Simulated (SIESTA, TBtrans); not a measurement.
# 21 atomic layers of ZnS(001), S-terminated, between Fe(100) leads (relaxed at zero bias, lead layers held): electron transport, part 3 of 4

A study of how the conductance of 21 atomic layers of ZnS(001), S-terminated, between Fe(100) leads (relaxed at zero bias, lead layers held) changes with the level of theory. The current runs along the third cell vector; the first and last atoms are layers of the leads.

SIESTA 5.4.2 and TBtrans 5.4.2; PBE, numerical atomic orbitals (DZP), PseudoDojo norm-conserving files converted to PSML; other levels are named step by step (the session's first sound run).

So far. Step 3 (Bulk run of the lead): SIESTA lists orbital radii in bohr. The longest on the lead's atoms, 6.58 bohr, is 3.48 Å, so two such orbitals overlap up to 6.96 Å; the nearest atoms of layers two apart are 10.11 Å apart. The projectors of the pseudopotentials let the Hamiltonian reach a little farther than the overlap. Step 4 (Self-consistent junction, 0 V, case PBE, DZP, periodic): This run is periodic; the leads' self-energies come in only at the next step.

## (5) Transmission at zero bias, case PBE, DZP, periodic

This step: PBE, numerical atomic orbitals (DZP), PseudoDojo norm-conserving files converted to PSML; Hamiltonian of the periodic cell between leads' self-energies (TBtrans 5.4.2).

T(E) comes from the Green function of the saved Hamiltonian with both leads attached, energy by energy.

The input, TBT.fdf:

```
TS.Voltage 0 eV
TBT.HS DEV.TSHS
%block TBT.k
  8 0 0 0.0
  0 8 0 0.0
  0 0 1 0.0
%endblock TBT.k
%block TBT.Contour.line
  from -1.02 eV to 1.02 eV
  delta 0.04 eV
  method mid-rule
%endblock TBT.Contour.line
TBT.T.Bulk true
TBT.DOS.Gf true
TBT.T.Eig 3
TBT.Elecs.Eta 0.0001 eV
%include DEV.fdf
```

The run is started by

```
$ OMP_NUM_THREADS=1 mpirun -n 8 tbtrans TBT.fdf > periodic.tbt0.out
```

The log of the run:

```text
[set-up: chosen lines alone; mixer, timer, moment and ruler lines and repeats of a warning are left out throughout]
                           *  WELCOME TO TBtrans  *
reinit: Reading from file TBT.fdf
reinit: System Label: DEV
tbt: Number of transport k-points = 34
tbt: Electronic temperature (reference)             =  300.0000 K
tbt: No applied bias
tbt:           >> Electrodes <<
tbt: >> Left
tbt:   Chemical shift                               =    0.000000 eV
tbt:   Electronic temperature                       =  300.000000 K
tbt:   Electrode self-energy imaginary Eta          =  0.1000E-03 eV
tbt: >> Right
tbt:   Chemical shift                               =    0.000000 eV
tbt:   Electronic temperature                       =  300.000000 K
tbt:   Electrode self-energy imaginary Eta          =  0.1000E-03 eV
ts:              >> TBtrans contour <<
 Left principal cell is perfect!
 Right principal cell is perfect!
Region (31): [A]-device
  [ 13 -- 43 ]
  [ 1 -- 12 ]
  [ 13 -- 18 ]
  [ 44 -- 55 ]
  [ 37 -- 43 ]
Region (7): [TRI] device region
tbt: [memory] sum of electrode and sparse: 20.794 MB
tbt: Estimated file size of DEV.TBT_UP.nc: 6.526 MB
[...]
Currents (ensure entire Fermi function window):
Left -> Right, V [V] / I [A]:  0.00000     V /  0.00000     A
Left -> Right, V [V] / P [W]:  0.00000     V /  0.00000     W
[...]
tbt: Estimated file size of DEV.TBT_DN.nc: 6.526 MB
[...]
Currents (ensure entire Fermi function window):
Left -> Right, V [V] / I [A]:  0.00000     V /  0.00000     A
Left -> Right, V [V] / P [W]:  0.00000     V /  0.00000     W
```

It took 9.2 min on 8 MPI ranks of Arm Neoverse V1, shared host; peak memory 0.63 GiB.

Numbers from this step:

```
transmission of spin up   : 0.009369
transmission of spin down : 1.37e-5
open channels, spin up    : 4.151
open channels, spin down  : 1.904
conductance               : 0.004888 G₀
conductance per area      : 2.36e12 S/m²
thermopower               : -45.25 μV/K
```

Each spin. Transmission against energy, zero at the Fermi level:

```
energy (eV)       up     down
     -1.000   3.7e-5   6.7e-9
     -0.920   5.2e-5   5.6e-9
     -0.800   1.3e-4   4.7e-9
     -0.720   1.6e-4   5.3e-9
     -0.600   2.4e-4   7.8e-9
     -0.520   3.3e-4   8.5e-9
     -0.440   4.9e-4   7.2e-9
     -0.320  0.00102   1.0e-8
     -0.240  0.00177   1.8e-4
     -0.160  0.00321   1.3e-5
     -0.040  0.00747   8.6e-6
      0.000  0.00937   1.4e-5
      0.040   0.0113   6.8e-4
      0.160   0.0149  0.00150
      0.240   0.0157  0.00517
      0.320   0.0160  0.00222
      0.440   0.0172  0.00448
      0.520   0.0224  0.00121
      0.600   0.0438  0.00205
      0.680   0.0738   0.0179
      0.720   0.0714  0.00465
      0.800   0.0575   0.0135
      0.920   0.0524   0.0213
      1.000   0.0610  0.00872
```

At the mean Fermi level; k in fractions of b1, b2. Transmission by k, spin up:

```
    k1     k2   weight         t
-0.375      0  0.03125   7.31e-8
 -0.25      0  0.03125   3.55e-7
-0.125      0  0.03125   2.14e-4
     0      0  0.01562    0.5988
   0.5      0  0.01562   8.96e-8
-0.375  0.125  0.03125  1.64e-11
 -0.25  0.125  0.03125  3.86e-10
-0.125  0.125  0.03125   2.04e-8
     0  0.125  0.03125   2.19e-4
 0.125  0.125  0.03125   2.04e-8
  0.25  0.125  0.03125  3.86e-10
 0.375  0.125  0.03125  1.64e-11
   0.5  0.125  0.03125  1.95e-11
-0.375   0.25  0.03125  3.17e-11
 -0.25   0.25  0.03125  1.72e-10
-0.125   0.25  0.03125  3.84e-10
     0   0.25  0.03125   3.38e-7
 0.125   0.25  0.03125  3.84e-10
  0.25   0.25  0.03125  1.72e-10
 0.375   0.25  0.03125  3.17e-11
   0.5   0.25  0.03125  7.82e-11
-0.375  0.375  0.03125   2.89e-9
 -0.25  0.375  0.03125  3.26e-11
-0.125  0.375  0.03125  1.67e-11
     0  0.375  0.03125   7.41e-8
 0.125  0.375  0.03125  1.67e-11
  0.25  0.375  0.03125  3.26e-11
 0.375  0.375  0.03125   2.89e-9
   0.5  0.375  0.03125  3.03e-10
-0.375    0.5  0.03125  2.95e-10
 -0.25    0.5  0.03125  7.86e-11
-0.125    0.5  0.03125  1.93e-11
     0    0.5  0.01562   9.10e-8
   0.5    0.5  0.01562   4.62e-9
```

Mulliken DOS an atom, spin up over height of the atomic layer and energy from the Fermi level.

log10 of the mean of each cell in states/eV. Values, 12 rows by 16 columns:
```
-0.8 -1.0 -1.2 -1.6 -1.8 -1.9 -2.0 -2.0 -2.0 -1.9 -1.8 -1.7 -1.4 -1.0 -0.9 -0.8
-0.9 -1.1 -1.3 -1.8 -1.9 -1.9 -1.9 -1.9 -1.8 -1.8 -1.9 -1.8 -1.5 -1.1 -0.9 -0.9
-0.9 -1.1 -1.4 -1.8 -1.8 -1.9 -1.8 -1.8 -1.8 -1.8 -1.9 -1.9 -1.6 -1.2 -0.9 -0.8
-0.8 -1.1 -1.5 -1.9 -2.1 -2.3 -2.4 -2.4 -2.3 -2.3 -2.2 -2.1 -1.7 -1.3 -0.9 -0.8
-0.8 -1.1 -1.5 -2.0 -2.3 -2.5 -2.6 -2.6 -2.5 -2.5 -2.4 -2.2 -1.7 -1.2 -0.8 -0.6
-0.5 -0.9 -1.4 -1.9 -2.2 -2.5 -2.6 -2.6 -2.5 -2.4 -2.3 -2.1 -1.6 -1.1 -0.6 -0.3
-0.3 -0.8 -1.5 -2.1 -2.4 -2.7 -2.9 -2.9 -2.8 -2.7 -2.5 -2.1 -1.6 -1.0 -0.4 -0.1
-0.2 -0.7 -1.5 -2.1 -2.5 -2.9 -3.2 -3.2 -3.1 -3.0 -2.7 -2.3 -1.7 -1.0 -0.4 -0.1
-0.2 -0.7 -1.5 -2.2 -2.7 -3.1 -3.4 -3.5 -3.4 -3.2 -2.9 -2.4 -1.8 -1.0 -0.3 -0.1
-0.1 -0.6 -1.5 -2.2 -2.7 -3.2 -3.6 -3.7 -3.6 -3.4 -3.0 -2.4 -1.7 -1.0 -0.2 -0.1
 0.0 -0.5 -1.5 -2.2 -2.7 -3.3 -3.7 -3.9 -3.8 -3.5 -3.0 -2.4 -1.7 -0.9 -0.1  0.0
 0.1 -0.5 -1.5 -2.2 -2.8 -3.3 -3.8 -4.0 -3.9 -3.6 -3.1 -2.4 -1.7 -0.9  0.0  0.3
```
Columns: height of the atomic layer (Å) from 9.19 to 42.6 (not evenly spaced); rows upwards: energy from the Fermi level (eV) from -1 to 1.

At the mean Fermi level; k in fractions of b1, b2. Transmission by k, spin down:

```
    k1     k2   weight         t
-0.375      0  0.03125   5.11e-9
 -0.25      0  0.03125  3.69e-10
-0.125      0  0.03125   2.10e-4
     0      0  0.01562   1.82e-5
   0.5      0  0.01562   1.24e-7
-0.375  0.125  0.03125  1.91e-11
 -0.25  0.125  0.03125  6.30e-12
-0.125  0.125  0.03125  1.07e-10
     0  0.125  0.03125   2.17e-4
 0.125  0.125  0.03125  1.07e-10
  0.25  0.125  0.03125  6.30e-12
 0.375  0.125  0.03125  1.91e-11
   0.5  0.125  0.03125  3.39e-11
-0.375   0.25  0.03125  4.70e-12
 -0.25   0.25  0.03125  2.25e-10
-0.125   0.25  0.03125  3.22e-12
     0   0.25  0.03125   3.61e-8
 0.125   0.25  0.03125  3.22e-12
  0.25   0.25  0.03125  2.25e-10
 0.375   0.25  0.03125  4.70e-12
   0.5   0.25  0.03125   1.33e-8
-0.375  0.375  0.03125   2.77e-7
 -0.25  0.375  0.03125  1.99e-12
-0.125  0.375  0.03125  1.59e-11
     0  0.375  0.03125   7.36e-9
 0.125  0.375  0.03125  1.59e-11
  0.25  0.375  0.03125  1.99e-12
 0.375  0.375  0.03125   2.77e-7
   0.5  0.375  0.03125   2.75e-9
-0.375    0.5  0.03125   2.72e-9
 -0.25    0.5  0.03125   6.29e-8
-0.125    0.5  0.03125  5.85e-12
     0    0.5  0.01562   7.55e-8
   0.5    0.5  0.01562   1.82e-8
```

Mulliken DOS an atom, spin down over height of the atomic layer and energy from the Fermi level.

log10 of the mean of each cell in states/eV. Values, 12 rows by 16 columns:
```
-0.3 -0.8 -1.5 -1.7 -1.7 -1.9 -2.0 -2.1 -2.1 -1.9 -1.8 -1.8 -1.6 -1.4 -0.3 -0.3
-0.5 -0.8 -1.8 -2.1 -2.1 -2.0 -2.0 -2.0 -1.9 -1.9 -2.1 -2.2 -1.9 -1.5 -0.4 -0.5
-0.5 -0.8 -1.8 -2.1 -2.0 -1.9 -1.9 -1.8 -1.8 -1.8 -2.0 -2.2 -2.0 -1.5 -0.5 -0.6
-0.4 -0.6 -1.1 -1.9 -2.1 -2.3 -2.4 -2.3 -2.2 -2.3 -2.3 -1.9 -1.4 -0.8 -0.2 -0.6
-0.2 -0.3 -0.7 -1.6 -1.9 -2.3 -2.5 -2.6 -2.5 -2.3 -2.1 -1.8 -1.3 -0.7 -0.2 -0.7
-0.1 -0.3 -1.0 -1.8 -2.1 -2.5 -2.7 -2.8 -2.8 -2.5 -2.2 -1.9 -1.3 -0.7  0.0 -0.4
-0.1 -0.4 -1.2 -2.1 -2.6 -3.1 -3.5 -3.8 -3.6 -3.3 -2.8 -2.3 -1.5 -0.9  0.0 -0.4
-0.3 -0.6 -1.4 -2.2 -2.8 -3.4 -3.8 -4.0 -4.0 -3.6 -3.0 -2.4 -1.7 -1.0 -0.3 -0.3
-0.2 -0.7 -1.6 -2.5 -3.1 -3.9 -4.6 -5.1 -4.8 -4.2 -3.5 -2.7 -1.9 -1.2 -0.3 -0.2
-0.1 -0.6 -1.6 -2.5 -3.1 -3.8 -4.6 -5.1 -4.8 -4.1 -3.5 -2.7 -1.9 -1.2 -0.2 -0.1
-0.1 -0.6 -1.6 -2.5 -3.0 -3.8 -4.6 -5.1 -4.9 -4.2 -3.5 -2.7 -1.9 -1.2 -0.1  0.0
 0.0 -0.6 -1.6 -2.5 -3.1 -3.9 -4.6 -5.1 -4.8 -4.2 -3.5 -2.7 -1.9 -1.3 -0.1  0.0
```
Columns: height of the atomic layer (Å) from 9.19 to 42.6 (not evenly spaced); rows upwards: energy from the Fermi level (eV) from -1 to 1.

Each spin. Table of open channels of the lead by energy, zero at the Fermi level:

```
energy (eV)    up  down
     -1.000  5.86  4.54
     -0.920  5.67  4.90
     -0.880  5.58  5.72
     -0.800  5.20  5.10
     -0.720  4.96  5.23
     -0.640  5.02  5.47
     -0.600  4.90  5.10
     -0.520  4.71  3.98
     -0.440  4.46  3.67
     -0.360  4.28  3.36
     -0.320  4.28  3.04
     -0.240  4.59  2.40
     -0.160  4.21  2.09
     -0.120  4.34  2.03
     -0.040  3.96  1.90
      0.000  4.15  1.90
      0.040  4.03  1.84
      0.120  3.17  1.78
      0.160  2.86  1.47
      0.240  2.23  1.34
      0.320  2.24  1.47
      0.360  2.02  1.47
      0.440  1.95  1.66
      0.520  2.17  1.81
      0.600  2.17  2.31
      0.640  2.17  2.31
      0.720  2.17  2.31
      0.800  2.17  2.56
      0.880  2.17  2.81
      0.920  2.17  3.18
      1.000  2.17  3.99
```

Each spin; device region. The density of states by energy, zero at the Fermi level; read off at these points; values in states/eV:

```
energy (eV)    up  down
     -1.000  17.7  9.76
     -0.920  13.5  10.6
     -0.800  9.69  8.81
     -0.720  9.33  9.70
     -0.600  8.04  8.07
     -0.520  7.55  7.37
     -0.440  6.90  5.98
     -0.320  7.00  7.10
     -0.240  6.26  5.25
     -0.160  5.99  8.32
     -0.040  7.88  7.00
      0.000  4.53  10.9
      0.040  4.12  9.23
      0.080  5.49  7.52
      0.160  2.76  10.1
      0.240  2.12  4.05
      0.320  2.08  10.8
      0.440  1.82  3.80
      0.520  1.88  3.18
      0.600  1.86  3.53
      0.720  1.89  3.72
      0.800  1.87  4.17
      0.920  2.03  5.59
      1.000  2.38  6.94
```

The eigenchannel transmission by energy, zero at the Fermi level:

```
energy (eV)  channel 1 up  channel 1 down
     -1.000        3.7e-5          6.1e-9
     -0.960        4.4e-5          4.9e-9
     -0.880        9.2e-5          4.2e-9
     -0.840        1.1e-4          4.1e-9
     -0.800        1.3e-4          4.1e-9
     -0.720        1.6e-4          4.8e-9
     -0.680        1.8e-4          6.9e-9
     -0.640        2.1e-4          7.4e-9
     -0.560        2.8e-4          8.2e-9
     -0.520        3.3e-4          8.3e-9
     -0.440        4.9e-4          7.1e-9
     -0.400        6.2e-4          7.2e-9
     -0.360        7.9e-4          7.6e-9
     -0.280       0.00134          2.3e-8
     -0.240       0.00177          1.8e-4
     -0.200       0.00238          1.8e-5
     -0.120       0.00432          9.3e-6
     -0.080       0.00575          7.1e-6
     -0.040       0.00747          8.6e-6
      0.000       0.00937          1.4e-5
      0.040        0.0113          6.8e-4
      0.080        0.0129          6.6e-4
      0.120        0.0147          0.0155
      0.200        0.0154         0.00145
      0.240        0.0157         0.00517
      0.280        0.0159         0.00683
      0.360        0.0161         0.00462
      0.400        0.0165          0.0158
      0.440        0.0172         0.00448
      0.520        0.0224         0.00121
      0.560        0.0298         0.00123
      0.640        0.0627         0.00827
      0.680        0.0738          0.0179
      0.720        0.0714         0.00465
      0.800        0.0575          0.0135
      0.840        0.0536         0.00735
      0.880        0.0519         0.00619
      0.960        0.0551          0.0340
      1.000        0.0610         0.00872
```

The conductance is 0.00489 G0. At the Fermi level one eigenchannel carries it, with T = 0.0094 (means over the transverse mesh). The thermopower is negative, since T(E) rises through the Fermi level. A single transverse k-point gives 100 % of T at the Fermi level, so the value hangs on the mesh. By hand: With G0 = 2e²/h = 77.48 µS, G = 0.00489 × 77.48 µS = 0.379 µS, a resistance of 2.64 MΩ a cell. Mott's formula S = −(π²k²T/3e) d ln T/dE has the factor 7.33 µV/K × eV at 300 K; T(−0.05 eV) = 0.007049 and T(+0.05 eV) = 0.01234 give a slope of 5.60 per eV and S ≈ -41.1 µV/K, against -45.3 from the full integral. Per area that is a resistance of 0.423 Ω µm². The largest transmission for spin up lies at normal incidence, 0.60. The largest transmission for spin down lies at k = (0.00, 0.12), 2.2e-4.

## (6) The junction at zero bias, case basis SZP

This step: PBE, numerical atomic orbitals (SZP), PseudoDojo norm-conserving files converted to PSML; periodic run of the junction (SIESTA 5.4.2).

Changed here: basis SZP. A smaller basis is cheaper as a rule and a larger one more complete; the conductance shows what that is worth. The electrode was run again at this level first.

The input, DEV.fdf:

```
SystemLabel DEV
NumberOfAtoms 55
NumberOfSpecies 3
%block ChemicalSpeciesLabel
  1 26 Fe
  2 16 S
  3 30 Zn
%endblock ChemicalSpeciesLabel
LatticeConstant 1.0 Ang
%block LatticeVectors
  4.002224 0.000000 0.000000
  0.000000 4.002224 0.000000
  0.000000 0.000000 51.772048
%endblock LatticeVectors
AtomicCoordinatesFormat Ang
%block AtomicCoordinatesAndAtomicSpecies
  0.000000 0.000000 0.707500 1
  2.001112 2.001112 0.707500 1
  2.001112 0.000000 2.122500 1
  0.000000 2.001112 2.122500 1
  0.000000 0.000000 3.537500 1
  2.001112 2.001112 3.537500 1
  2.001112 0.000000 4.952500 1
  0.000000 2.001112 4.952500 1
  0.000000 0.000000 6.367500 1
  2.001112 2.001112 6.367500 1
  2.001112 0.000000 7.782500 1
  0.000000 2.001112 7.782500 1
  0.000000 0.000000 9.185600 1
  2.001112 2.001112 9.185341 1
  2.001112 -0.000000 10.603269 1
  -0.000000 2.001112 10.663759 1
  0.000000 0.000000 11.967049 2
  2.001112 0.000000 13.399012 3
  2.001112 2.001112 14.665583 2
  0.000000 2.001112 15.980433 3
  0.000000 0.000000 17.282830 2
  2.001112 0.000000 18.603960 3
  2.001112 2.001112 19.914928 2
  0.000000 2.001112 21.234505 3
  -0.000000 0.000000 22.547255 2
  2.001112 -0.000000 23.864328 3
  2.001112 2.001112 25.179327 2
  -0.000000 2.001112 26.495652 3
  0.000000 0.000000 27.811323 2
  2.001112 -0.000000 29.124438 3
  2.001112 2.001112 30.442497 2
  -0.000000 2.001112 31.753128 3
  -0.000000 0.000000 33.072665 2
  2.001112 -0.000000 34.372054 3
  2.001112 2.001112 35.689819 2
  0.000000 2.001112 36.957475 3
  0.000000 0.000000 38.388908 2
  2.001112 -0.000000 39.694174 1
  -0.000000 2.001112 39.758454 1
  -0.000000 0.000000 41.175153 1
  2.001112 2.001112 41.175043 1
  2.001112 0.000000 42.581544 1
  -0.000000 2.001112 42.584034 1
  0.000000 0.000000 43.989548 1
  2.001112 2.001112 43.989548 1
  2.001112 0.000000 45.404548 1
  0.000000 2.001112 45.404548 1
  0.000000 0.000000 46.819548 1
  2.001112 2.001112 46.819548 1
  2.001112 0.000000 48.234548 1
  0.000000 2.001112 48.234548 1
  0.000000 0.000000 49.649548 1
  2.001112 2.001112 49.649548 1
  2.001112 0.000000 51.064548 1
  0.000000 2.001112 51.064548 1
%endblock AtomicCoordinatesAndAtomicSpecies
%block DM.InitSpin
  1 2.50
  2 2.50
  3 2.50
  4 2.50
  5 2.50
  6 2.50
  7 2.50
  8 2.50
  9 2.50
  10 2.50
  11 2.50
  12 2.50
  13 2.50
  14 2.50
  15 2.50
  16 2.50
  38 2.50
  39 2.50
  40 2.50
  41 2.50
  42 2.50
  43 2.50
  44 2.50
  45 2.50
  46 2.50
  47 2.50
  48 2.50
  49 2.50
  50 2.50
  51 2.50
  52 2.50
  53 2.50
  54 2.50
  55 2.50
%endblock DM.InitSpin
XC.Functional GGA
XC.Authors PBE
PAO.BasisSize SZP
PAO.EnergyShift 0.01 Ry
PAO.SplitNorm 0.15
Mesh.Cutoff 300 Ry
ElectronicTemperature 300 K
Spin polarized
MaxSCFIterations 200
SCF.MustConverge true
SCF.DM.Tolerance 0.0001
SCF.H.Tolerance 0.001 eV
SCF.Mixer.Method Pulay
SCF.Mixer.Weight 0.05
SCF.Mixer.History 10
WriteMullikenPop 1
%block kgrid.MonkhorstPack
  6 0 0 0.0
  0 6 0 0.0
  0 0 2 0.0
%endblock kgrid.MonkhorstPack
%block TS.Elecs
  Left
  Right
%endblock TS.Elecs
%block TS.Elec.Left
  HS ELEC.TSHS
  DM-init bulk
  chemical-potential Left
  semi-inf-direction -A3
  electrode-position 1
  bulk true
  Eta 0.0001 eV
  Out-of-core false
  tbt.Out-of-core false
%endblock TS.Elec.Left
%block TS.Elec.Right
  HS ELEC.TSHS
  DM-init bulk
  chemical-potential Right
  semi-inf-direction +A3
  electrode-position end -1
  bulk true
  Eta 0.0001 eV
  Out-of-core false
  tbt.Out-of-core false
%endblock TS.Elec.Right
%block TS.ChemPots
  Left
  Right
%endblock TS.ChemPots
%block TS.ChemPot.Left
  mu V/2
  contour.eq
    begin
      C-Left
      T-Left
    end
%endblock TS.ChemPot.Left
%block TS.Contour.C-Left
  part circle
  from -150.0 eV + V/2 to -10 kT + V/2
  points 40
  method g-legendre
%endblock TS.Contour.C-Left
%block TS.Contour.T-Left
  part tail
  from prev to inf
  points 10
  method g-fermi
%endblock TS.Contour.T-Left
%block TS.ChemPot.Right
  mu -V/2
  contour.eq
    begin
      C-Right
      T-Right
    end
%endblock TS.ChemPot.Right
%block TS.Contour.C-Right
  part circle
  from -150.0 eV - V/2 to -10 kT - V/2
  points 40
  method g-legendre
%endblock TS.Contour.C-Right
%block TS.Contour.T-Right
  part tail
  from prev to inf
  points 10
  method g-fermi
%endblock TS.Contour.T-Right
TS.Elecs.Neglect.Principal true
TS.Contours.Eq.Pole 2.5 eV
%block TS.Contours.nEq
  neq
%endblock TS.Contours.nEq
%block TS.Contour.nEq.neq
  part line
  from -|V|/2 - 5 kT to |V|/2 + 5 kT
  delta 0.02 eV
  method mid-rule
%endblock TS.Contour.nEq.neq
SaveElectrostaticPotential true
DM.UseSaveDM true
SolutionMethod diagon
TS.HS.Save true
```

The run is started by

```
$ OMP_NUM_THREADS=1 mpirun -n 8 siesta DEV.fdf > szp.scf0.out
```

The log of the run:

```text
[...]
initatomlists: Number of atoms, orbitals, and projectors:     55   671   990
siesta: k-grid: Number of k-points = 46
Attempting to read DM from file... Failed...
InitMesh: MESH = 48 x 48 x 540 = 1244160
[...]
iscf     Eharris(eV)        E_KS(eV)     FreeEng(eV)     dDmax    Ef(eV) dHmax(eV)
[...]
scf:   78  -176074.193244  -176074.193247  -176074.282187  0.000015 -2.264356  0.001031
   scf:   79  -176074.193237  -176074.193242  -176074.282188  0.000021 -2.264337  0.001196
   scf:   80  -176074.193240  -176074.193241  -176074.282188  0.000035 -2.264338  0.001207
   scf:   81  -176074.193231  -176074.193236  -176074.282188  0.000023 -2.264312  0.000954
[...]
SCF Convergence by DM+H criterion
max |DM_out - DM_in|         :     0.0000232708
max |H_out - H_in|      (eV) :     0.0009542411
SCF cycle converged after 81 iterations
siesta:         Total = -176074.193236
siesta:         Fermi =      -2.264312
Job completed
```

Wall time 44 min (8 MPI ranks); peak memory 2.1 GiB.

Numbers from this step:

* free energy: -176074.2822 eV
* Fermi energy: -2.264 eV
* orbitals: 671

Mulliken moment by element, in μB:

```
element  atoms  mean  spread (r.m.s.)  least  largest
     Fe     34  2.21             0.17   2.10     2.74
      S     11  0.00             0.01   0.00     0.02
     Zn     10  0.00             0.00  -0.01     0.00
```

The atoms farthest from the mean of their element:

```
atom        x, y, z (Å)  Mulliken moment (μB)
Fe38  2.00, 0.00, 39.69                  2.74
Fe16  0.00, 2.00, 10.66                  2.73
Fe39  0.00, 2.00, 39.76                  2.48
Fe15  2.00, 0.00, 10.60                  2.47
Fe41  2.00, 2.00, 41.18                  2.36
Fe14   2.00, 2.00, 9.19                  2.35
Fe45  2.00, 2.00, 43.99                  2.10
 Fe3   2.00, 0.00, 2.12                  2.10
```

The largest force on an atom between the electrode layers is 0.55 eV/Å.

[end of part 3 of 4]

[Logs are printed without paths, hosts, clocks, repeated set-up lines and the standing remarks that a program may print on its own settings, such as how far it seeks lower states.]

[Hosts, paths, dates, database ids (printed as entryN), source tags and the programs' standing remarks are cut or masked in the printed files.]

[The hand estimate by Mott's formula is printed only where it lies within 25 % of the full integral.]
